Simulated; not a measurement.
## AlGaN2 (alloy, x = 0.5, one random ordering in a cell of 16 atoms, cell built by hand): band edges, effective masses and transport

Aim: where do the bands of AlGaN2 (alloy, x = 0.5, one random ordering in a cell of 16 atoms, cell built by hand) have their extrema, how heavy are electrons and holes, and what Seebeck coefficient follows?

Main program and level: unnamed code; DFT r2SCAN, scalar-relativistic, plane waves, PAW; PAW set soft_1.

The structure was built from a prototype and need not be the compound's stable phase.

**1. Starting point**

The structure is orthorhombic, space group Ima2 (No. 46). Conventional cell: a = 6.279 Å, b = 6.279 Å, c = 8.880 Å, α = 90.00°, β = 90.00°, γ = 90.00°. Nearest to Ga lie 4 N at 1.92 Å. Al has 4 N at 1.92 Å nearest. Nearest to Al lie 4 N at 1.92 Å. N has 2 Al at 1.92 Å and 2 Ga at 1.92 Å nearest. N has 3 Ga at 1.92 Å and 1 Al at 1.92 Å nearest. Farther neighbours and most contacts between anions are not listed.

Structure file:

```xyz
16
Lattice="-3.1396 3.1396 4.4400 3.1396 -3.1396 4.4400 3.1396 3.1396 -4.4400" Properties=species:S:1:pos:R:3 pbc="T T T"
Ga    1.5698    1.5698   -2.2200
Ga    0.0000    3.1396    0.0000
Al    0.0000    0.0000    0.0000
Al   -1.5698    1.5698    2.2200
Al    1.5698   -1.5698    2.2200
Ga    0.0000    0.0000    4.4400
Al    3.1396    0.0000    0.0000
Ga    1.5698    1.5698    2.2200
N     3.1396   -1.5698    3.3300
N     1.5698    0.0000    5.5500
N     4.7093    0.0000    1.1100
N     3.1396    1.5698    3.3300
N     3.1396    1.5698   -1.1100
N     1.5698    3.1396    1.1100
N     1.5698    0.0000    1.1100
N     0.0000    1.5698    3.3300
```

**2. A first look on a coarse mesh**

A cheap first run: it tells metal from semiconductor and sets the mesh and the occupations of what follows.

Input file input.yaml:

```yaml
crystal:
  lattice:
    - [-3.139554, 3.139554, 4.44]
    - [3.139554, -3.139554, 4.44]
    - [3.139554, 3.139554, -4.44]
  atoms:
    - { symbol: Ga, position: [0.0, 0.0, 0.5] }
    - { symbol: Ga, position: [0.5, 0.0, 0.5] }
    - { symbol: Al, position: [0.0, 0.0, 0.0] }
    - { symbol: Al, position: [0.5, 0.0, 0.0] }
    - { symbol: Al, position: [0.0, 0.5, 0.0] }
    - { symbol: Ga, position: [0.5, 0.5, 0.0] }
    - { symbol: Al, position: [0.0, 0.5, 0.5] }
    - { symbol: Ga, position: [0.5, 0.5, 0.5] }
    - { symbol: "N", position: [0.125, 0.875, 0.25] }
    - { symbol: "N", position: [0.625, 0.875, 0.25] }
    - { symbol: "N", position: [0.125, 0.875, 0.75] }
    - { symbol: "N", position: [0.625, 0.875, 0.75] }
    - { symbol: "N", position: [0.125, 0.375, 0.75] }
    - { symbol: "N", position: [0.625, 0.375, 0.75] }
    - { symbol: "N", position: [0.125, 0.375, 0.25] }
    - { symbol: "N", position: [0.625, 0.375, 0.25] }
kpoints:
  mp_grid: { grid: [4, 4, 4] }
hamiltonian:
  xc: r2scan
  pseudopotentials: { kind: paw, paw: { folder: soft_1 } }
scf:
  occupations: { method: gaussian, width: 0.1 }
output:
  forces: true
  stress: true
  eigenvalues: true
basis:
  ecutwfc: 600.0
```

Run with:

```bash
$ dft run input.yaml --threads 4 --pin off --max-ram 10240MiB --backend cpu --events-out ev --progress --plain --runs-dir out
```

Numbers of over 12 decimals in the logs are rounded to 6 here.

The program printed:

```text
Engine: dft, x86_64-unknown-linux-gnu
Pseudopotentials: kind: paw
Pseudopotential: Ga, paw, valence charge 13, recommended cutoff 500 eV (meta_gga), soft_1/Ga.paw
Pseudopotential: Al, paw, valence charge 3, recommended cutoff 500 eV (meta_gga), soft_1/Al.paw
Pseudopotential: N, paw, valence charge 5, recommended cutoff 500 eV (meta_gga), soft_1/N.paw
Functional definition: r2SCAN
  parameter k0 = 0.174
  parameter k1 = 0.065
  parameter a1 = 4.9479
  exchange = r2scan_x(k0 = k0, k1 = k1, a1 = a1)
  correlation = r2scan_c
Crystal: 16 atoms, lattice volume = 175.057 Å³
Basis set: ecut = 600 eV, 5817 PW (Γ), exchange–correlation on 216×216×216 points (64 copies of the dense FFT grid, shifted against one another)
Bands: 68, of which v1, the nominal top of the filled ones, is band 52 counted from 1 (51 counted from 0)
Symmetry: 4 space group operations
Space group: Ima2 (ITA 46), of the structure as read, at distance tolerance 5.6e-5 Å
k-points: 18 of 64 (time reversal used)
Non-local potential: Ga, projectors of the file, l = 0: 2, l = 1: 2, l = 2: 3, l = 3: 1
Non-local potential: Al, projectors of the file, l = 0: 2, l = 1: 2, l = 2: 1
Non-local potential: N, projectors of the file, l = 0: 2, l = 1: 2, l = 2: 1
PAW form: soft (Blöchl's): semilocal exchange-correlation on the pseudo side does not see the compensation charge
PAW frozen core: Ga, regenerated for the run's functional (the file was generated under x = pbe(κ = 0.804, μ = 0.219515), c = pbe(β = 0.066725))
PAW frozen core: Al, regenerated for the run's functional (the file was generated under x = pbe(κ = 0.804, μ = 0.219515), c = pbe(β = 0.066725))
PAW frozen core: N, regenerated for the run's functional (the file was generated under x = pbe(κ = 0.804, μ = 0.219515), c = pbe(β = 0.066725))
PAW one-centre angular grid: Ga, 590 points (default); XC on 160 Gauss nodes
PAW one-centre angular grid: Al, 302 points (default); XC on 160 Gauss nodes
PAW one-centre angular grid: N, 302 points (default); XC on 160 Gauss nodes
Initial density: superposition of atomic densities (chi_scale 0.1, normalization cell, long waves kept (reshape's long-wave potential 0.09 eV rms))
Initial wavefunctions: pseudopotential atomic-orbital guess
Functional: x = r2scan, c = r2scan; τ floored in thin density (d = 2e-4 eV/Å³)
SCF iter   1: F=—  HF=-20424.840415 eV  |F-HF|=—  |Δ(HF+E_count)|=         —  Δρ=1.27e-1  dr2=2.71e1  dr2_τ=3.05e0  ethr=3.10e-3  ⟨swp⟩=6.9  Hψ=4893  notcnv=0  defer=19
preconditioner: auto → Resta (q_TF=auto, 2.501 Å⁻¹)  ε∞=3.7  [insulator: Δε(μ)=3.996 eV  Ē_g=17.537 eV  σ=0.100 eV  W_gap=1.00  n_scr=58 (ndim 8)  ℏωp=28.6 eV  f_vac=0.000  D(μ)=0.00/eV (n_scr^D=0)  ε∞_Penn≈3.7]
SCF iter   2: F=—  HF=-20418.618653 eV  |F-HF|=—  |Δ(HF+E_count)|=    6.22e0  Δρ=5.12e-2  dr2=2.90e0  dr2_τ=4.74e-1  ethr=3.10e-3  ⟨swp⟩=3.0  Hψ=2570  notcnv=0  defer=182
SCF iter   3: F=—  HF=-20419.019528 eV  |F-HF|=—  |Δ(HF+E_count)|=   4.01e-1  Δρ=2.10e-2  dr2=5.67e-1  dr2_τ=3.28e-2  ethr=2.78e-3  ⟨swp⟩=2.0  Hψ=1148  notcnv=0  defer=74
automatic band count: iteration 3 solves 62 bands in place of 68: the levels show a gap, and the empty bands left out lie too high to hold charge; the band table lists the bands solved (type scf.n_extra_bands for more)
SCF iter   4: F=—  HF=-20419.021165 eV  |F-HF|=—  |Δ(HF+E_count)|=   1.64e-3  Δρ=3.94e-3  dr2=1.27e-2  dr2_τ=9.60e-4  ethr=5.45e-4  ⟨swp⟩=3.0  Hψ=2084  notcnv=0  defer=38
automatic band count: iteration 4 solves 60 bands in place of 62: the levels show a gap, and the empty bands left out lie too high to hold charge; the band table lists the bands solved (type scf.n_extra_bands for more)
SCF iter   5: F=—  HF=-20419.027526 eV  |F-HF|=—  |Δ(HF+E_count)|=   6.36e-3  Δρ=8.83e-4  dr2=1.69e-3  dr2_τ=1.20e-4  ethr=1.22e-5  ⟨swp⟩=2.4  Hψ=1911  notcnv=0  defer=38
SCF iter   6: F=—  HF=-20419.027245 eV  |F-HF|=—  |Δ(HF+E_count)|=   2.82e-4  Δρ=3.14e-4  dr2=1.69e-4  dr2_τ=1.55e-5  ethr=1.62e-6  ⟨swp⟩=2.0  Hψ=1871  notcnv=0  defer=38
SCF iter   7: F=—  HF=-20419.027227 eV  |F-HF|=—  |Δ(HF+E_count)|=   1.75e-5  Δρ=7.48e-5  dr2=6.61e-6  dr2_τ=5.94e-7  ethr=1.63e-7  ⟨swp⟩=2.0  Hψ=1978  notcnv=0  defer=38
SCF iter   8: F=—  HF=-20419.027184 eV  |F-HF|=—  |Δ(HF+E_count)|=   4.30e-5  Δρ=3.32e-5  dr2=1.54e-6  dr2_τ=9.22e-8  ethr=6.35e-9  ⟨swp⟩=2.0  Hψ=2011  notcnv=0  defer=38
SCF iter   9: F=—  HF=-20419.027183 eV  |F-HF|=—  |Δ(HF+E_count)|=   9.61e-7  Δρ=1.00e-5  dr2=1.53e-7  dr2_τ=1.47e-8  ethr=1.48e-9  ⟨swp⟩=2.0  Hψ=1978  notcnv=0  defer=38
SCF iter  10: F=-20419.027183 eV  HF=-20419.027183 eV  |F-HF|=9.40e-9  |Δ(HF+E_count)|=   1.31e-8  Δρ=2.95e-6  dr2=1.05e-8  dr2_τ=4.43e-10  ethr=9.62e-11  ⟨swp⟩=9.1  Hψ=4812  notcnv=0
SCF 1 converged in 10 iterations: F = -20419.027183 eV  dr2 = 1.05e-8
  greatest PAW one-centre occupation: 0.994 electrons in one spin orbital (limit 2), on the Ga atom at site 0 (counted from 0), in its partial waves of l = 2
SCF converged after 10 iterations
Free energy (F): -20419.027183 eV
Harris-Foulkes:  -20419.027183 eV  (|F-HF|=9.40e-9)
Internal energy: -20419.027183 eV  (E = F + TS)
E sigma→0 (E₀):  -20419.027183 eV
Fermi energy:    9.826225 eV
--- Per-component energies (eV) ---
  E_band       = -49.084500
  E_kinetic    = 1591.008446
  E_local      = -8001.873701  (includes V_loc(G=0)·N_el)
  E_nonlocal   = -37.640358
  E_hartree    = 4641.726652
  E_xc         = -848.174864
  E_vxc        = -1031.214384  (∫ρ·V_xc dr)
  E_paw        = -10986.186236  (= ΣΔE_a)
  E_vpaw       = -1908.562929  (= ΣTr[D̂ρ^β])
  E_aug_tail   = 0.000111  (compensation charges beyond the density's cutoff)
  E_vtau       = 55.742632  (kinetic-family band-sum trace: ∫τ·v_τ [+ j·A + Jᵃ·Aᵃ] dr)
  E_ewald      = -6774.798022
  E_core_change = -3.089212  (= ΣΔE_core)
  E_smearing   = -0.000000  (= −TS)
  E_closure    = -0.000000  (closes the sum)
  Σ components = -20419.027183   (vs F -20419.027183, Δ=0.00e0)
--- Forces (eV/Å), atoms counted from 1 ---
  atom   1  Ga     0.00000000     0.03706095     0.00036418
  atom   2  Ga     0.00000000     0.00000000    -0.02803677
  atom   3  Al     0.00000000     0.00000000     0.04563524
  atom   4  Al     0.00000000    -0.06607230    -0.00030995
  atom   5  Al     0.00000000     0.06607230    -0.00030995
  atom   6  Ga     0.00000000     0.00000000    -0.02803677
  atom   7  Al     0.00000000     0.00000000     0.04563524
  atom   8  Ga     0.00000000    -0.03706095     0.00036418
  atom   9  N     -0.87850801    -0.86779950    -0.00061438
  atom  10  N      0.00000000    -0.86739521     0.60577924
  atom  11  N      0.00000000     0.88981142    -0.62220914
  atom  12  N      0.87850801     0.86779950    -0.00061438
  atom  13  N      0.87850801    -0.86779950    -0.00061438
  atom  14  N      0.00000000     0.86739521     0.60577924
  atom  15  N      0.00000000    -0.88981142    -0.62220914
  atom  16  N     -0.87850801     0.86779950    -0.00061438
  max |Σ_I F_I| component: 1.19e-5 eV/Å
--- Stress (GPa, compression-positive) ---
       -0.503457       0.000000       0.000000
        0.000000      -0.580518       0.000000
        0.000000       0.000000      -0.468807
  P = ⅓ Tr σ = -0.5176 GPa (-5.176 kbar)
--- Band table (eV; the first three rows and the last of 18) ---
  k-point 0: bands = [... 48 lower, 7.4872, 8.1354, 8.1737, 8.1752, 11.4758, 11.9754, 11.9848, 12.0056, ... 4 higher]
  k-point 1: bands = [... 48 lower, 7.3463, 7.4106, 7.7695, 7.7791, 12.6878, 12.8745, 13.2243, 13.2381, ... 4 higher]
  k-point 2: bands = [... 48 lower, 7.2431, 7.3296, 7.3304, 7.4238, 13.9559, 13.9562, 14.8283, 14.8297, ... 4 higher]
  k-point 17: bands = [... 48 lower, 7.2460, 7.3185, 7.3224, 7.4422, 13.9479, 13.9520, 14.8212, 14.8465, ... 4 higher]
```

The job ended after 26 s (4 threads of Intel Xeon at 2.50GHz (Skylake/Cascade Lake), shared host; peak memory 1.3 GiB; 93 s of CPU time).

Reading the cycles: dr2 is the Hartree energy of the density residual (eV), the measure of convergence; HF is the Harris–Foulkes estimate of the energy, which meets the free energy F at convergence.

Numbers from this step:

| Quantity | Value |
| --- | --- |
| free energy | -20419.0272 eV |
| pressure | -0.5176 GPa |
| energy per atom | -1276.1892 eV |
| volume per atom | 10.94 Å³/atom |
| VBM k | 0, 0, 0 |
| CBM k | 0, 0, 0 |
| gap on the ground-state mesh | 3.301 eV |
| direct gap on the ground-state mesh | 3.301 eV |

Force by atom:

| atom | x (eV/Å) | y (eV/Å) | z (eV/Å) | size |
| --- | --- | --- | --- | --- |
| Ga1 | 0.00 | 0.04 | 0.00 | 0.04 |
| Ga2 | 0.00 | 0.00 | -0.03 | 0.03 |
| Al3 | 0.00 | 0.00 | 0.05 | 0.05 |
| Al4 | 0.00 | -0.07 | 0.00 | 0.07 |
| Al5 | 0.00 | 0.07 | 0.00 | 0.07 |
| Ga6 | 0.00 | 0.00 | -0.03 | 0.03 |
| Al7 | 0.00 | 0.00 | 0.05 | 0.05 |
| Ga8 | 0.00 | -0.04 | 0.00 | 0.04 |
| N9 | -0.88 | -0.87 | 0.00 | 1.23 |
| N10 | 0.00 | -0.87 | 0.61 | 1.06 |
| N11 | 0.00 | 0.89 | -0.62 | 1.09 |
| N12 | 0.88 | 0.87 | 0.00 | 1.23 |
| N13 | 0.88 | -0.87 | 0.00 | 1.23 |
| N14 | 0.00 | 0.87 | 0.61 | 1.06 |
| N15 | 0.00 | -0.89 | -0.62 | 1.09 |
| N16 | -0.88 | 0.87 | 0.00 | 1.23 |

The cell starts near rest (-0.5 GPa), and the mesh shows a gap of 3.30 eV.

(Part 1 of 5 ends here.)

[Launcher and loader lines and one remark on files are left out of these logs.]

[Logs are printed without paths, hosts, clocks, repeated set-up lines and the standing remarks that a program may print on its own settings, such as how far it seeks lower states.]

[Hosts, paths, dates, database ids (printed as entryN), source tags and the programs' standing remarks are cut or masked in the printed files.]
